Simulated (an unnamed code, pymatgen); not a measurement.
# InPt5N: diffraction from a script

Aim: the powder lines of InPt5N, from the structure by a short script. A made-up structure: cell and coordinates come from a PBEsol relaxation of a made-up starting structure.

Library: pymatgen 2026.9.24; kinematic powder neutron diffraction, constant wavelength, bound coherent scattering lengths of natural elements, Lorentz factor 1/(sin² θ cos θ), nuclear scattering alone.

## Run 1: neutrons of λ = 1.594 Å (absorption by In left out)

sample.cif:

```cif
data_sample
_cell_length_a 3.87459
_cell_length_b 3.87459
_cell_length_c 6.87609
_cell_angle_alpha 90.0000
_cell_angle_beta 90.0000
_cell_angle_gamma 90.0000
_space_group_name_H-M_alt 'P4/mmm'
_space_group_IT_number 123
loop_
_space_group_symop_operation_xyz
  'x,y,z'
  '-x,-y,-z'
  '-y,x,z'
  'y,-x,-z'
  '-x,-y,z'
  'x,y,-z'
  'y,-x,z'
  '-y,x,-z'
  'x,-y,-z'
  '-x,y,z'
  '-y,-x,-z'
  'y,x,z'
  '-x,y,-z'
  'x,-y,z'
  'y,x,-z'
  '-y,-x,z'
loop_
_atom_site_label
_atom_site_type_symbol
_atom_site_fract_x
_atom_site_fract_y
_atom_site_fract_z
_atom_site_occupancy
  Pt1 Pt 0.000000 0.000000 0.000000 1
  Pt2 Pt 0.500000 0.000000 0.69896 1
  In1 In 0.500000 0.500000 0.000000 1
  N1 N 0.000000 0.000000 0.500000 1
```

File run.py:

```python
from pymatgen.analysis.diffraction.neutron import NDCalculator
from pymatgen.io.cif import CifParser

s = CifParser("sample.cif", occupancy_tolerance=1.01).parse_structures(primitive=False)[0]
print(s.composition.formula, "|", len(s), "sites | density %.3f g/cm^3" % s.density)
calc = NDCalculator(wavelength=1.594, debye_waller_factors={"Pt": 0.4, "In": 0.6, "N": 0.96})
pat = calc.get_pattern(s, two_theta_range=(10, 85))
print("two_theta,d_spacing,intensity,reflections")
for tt, d, i, hkls in zip(pat.x, pat.d_hkls, pat.y, pat.hkls):
    if i < 0.5:
        continue
    print(f"{tt:.3f},{d:.4f},{i:.2f}," + " ".join("(" + " ".join(map(str, h["hkl"])) + ")x%d" % h["multiplicity"] for h in hkls))
```

```console
$ python run.py
```

```text
In1 Pt5 N1 | 7 sites | density 17.763 g/cm^3
two_theta,d_spacing,intensity,reflections
13.312,6.8761,5.29,(0 0 1)x2
23.741,3.8746,12.28,(1 0 0)x4
26.808,3.4380,1.37,(0 0 2)x2
27.314,3.3756,1.16,(1 0 1)x8
33.824,2.7397,6.84,(1 1 0)x4
36.109,2.5716,10.82,(1 0 2)x8
36.498,2.5452,13.43,(1 1 1)x8
40.697,2.2920,12.92,(0 0 3)x2
43.675,2.1426,100.00,(1 1 2)x8
48.585,1.9373,53.71,(2 0 0)x4
50.607,1.8647,1.50,(2 0 1)x8
53.919,1.7580,17.31,(1 1 3)x8
54.769,1.7328,4.94,(2 1 0)x8
55.244,1.7190,6.43,(0 0 4)x2
56.356,1.6878,1.52,(2 0 2)x8
60.957,1.5713,4.08,(1 0 4)x8
62.005,1.5474,7.92,(2 1 2)x16
65.186,1.4796,23.08,(2 0 3)x8
66.370,1.4561,2.22,(1 1 4)x8
70.837,1.3752,4.33,(0 0 5)x2
71.155,1.3699,28.18,(2 2 0)x4
72.774,1.3435,0.77,(2 2 1)x8
76.209,1.2915,1.41,(3 0 0)x4
76.609,1.2858,15.07,(2 0 4)x8
77.554,1.2726,1.01,(2 2 2)x8
80.851,1.2291,24.17,(1 1 5)x8
81.155,1.2253,3.41,(3 1 0)x8
81.549,1.2204,5.12,(2 1 4)x16
82.478,1.2090,2.52,(3 0 2)x8
82.710,1.2063,7.33,(3 1 1)x16
```

It took 1.5 s on 4 threads of Arm Neoverse V1, on a shared host, peak memory 0.16 GiB.

30 lines are printed; the strongest is 112 at 43.67° (d = 2.143 Å).

**Reading.** The cell of run 1 is tetragonal, P4/mmm. In the true structure no condition holds for general hkl: the lattice is primitive. The space group sets no further condition on zones or rows. Absences alone leave P4, P-4, P4/m, P422, P4mm, P-42m, P-4m2 and P4/mmm; intensities must choose among them.

[Logs are printed without paths, hosts, clocks, repeated set-up lines and the standing remarks that a program may print on its own settings, such as how far it seeks lower states.]

[A formula made up here can match a known compound.]
